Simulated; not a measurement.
## BaS (001) on Ta(100): work function and capacitance: cost of one run

Plane-wave DFT, PBE-D3(BJ), built-in PAW. The cell holds 20 atoms.

input.yaml

```yaml
crystal:
  lattice:
    - [4.51841233, 0.0, 0.0]
    - [0.0, 4.51841233, 0.0]
    - [0.0, 0.0, 40.4774464147]
  atoms:
    - { symbol: Ta, position: [0.0, 0.0, 0.222346042] }
    - { symbol: Ta, position: [0.5, 0.5, 0.222346042] }
    - { symbol: Ta, position: [0.0, 0.5, 0.2644061706] }
[... 11 atom lines left out ...]
    - { symbol: Ba, position: [0.5, 0.5, 0.6130821327] }
    - { symbol: S, position: [0.0, 0.0, 0.6124920725] }
    - { symbol: Ba, position: [0.0, 0.0, 0.6913255968] }
    - { symbol: S, position: [0.5, 0.5, 0.6916511537] }
    - { symbol: Ba, position: [0.5, 0.5, 0.7684853233] }
    - { symbol: S, position: [0.0, 0.0, 0.7684914603] }
kpoints:
  mp_grid: { grid: [8, 8, 1] }
hamiltonian:
  xc: pbe
  dispersion: d3bj
scf:
  occupations: { method: fermi_dirac, width: 0.1 }
  convergence: { dr2_threshold: 1.0e-10 }
efield:
  axis: 3
  dipole_correction: true
  ramp_position: 0.97
  ramp_width: 0.06
  amplitude: -0.1
output:
  write_potential: true
  write_density: true
  volumetric_format: npy
```

On the command line:

```
> dft run input.yaml --threads 4 --pin off --max-ram 12288MiB --backend cpu --events-out ev --progress --plain --runs-dir out
```

The cutoff in use is 420 eV. For reference, a run of the same kind (12 atoms, 6 k-points, 88 bands and 11,117 plane waves; 18 SCF cycles) took 33 s and 1.3 GiB on the same hardware.

What time and memory should one allow on 4 threads of Arm Neoverse V1, shared host?

A cutoff of 420 eV is a sphere of radius 10.5 Å⁻¹, so a cell of 826 Å³ holds about V·G³/6π² = 16,150 plane waves. At two electrons a band, the 210 electrons need 105 bands, and 21 more are carried. Symmetry cuts the 8×8×1 mesh from 64 to 15 points. The run has 15 k-points, 126 bands and 16,191 plane waves. Taking the work of a cycle as k-points × spins × bands × plane waves, that is 5.2 times the reference, or 2.9 min at the reference's 18 cycles. The run needed 26 SCF cycles, which makes it about 4.2 min. One copy of the wavefunctions takes 0.46 GiB at 16 bytes a coefficient, against 0.087 GiB in the reference; grids, projectors and work arrays come on top. Measured: about 4.8 min, with a peak of 3.1 GiB. The estimate holds within 25 %.

[Logs are printed without paths, hosts, clocks, repeated set-up lines and the standing remarks that a program may print on its own settings, such as how far it seeks lower states.]

[Hosts, paths, dates, database ids (printed as entryN), source tags and the programs' standing remarks are cut or masked in the printed files.]

[Maps of the electrostatic potential energy from the program leave out the sawtooth potential of an applied field or a dipole correction, so their vacuum need not be flat; planar profiles and work functions include it.]
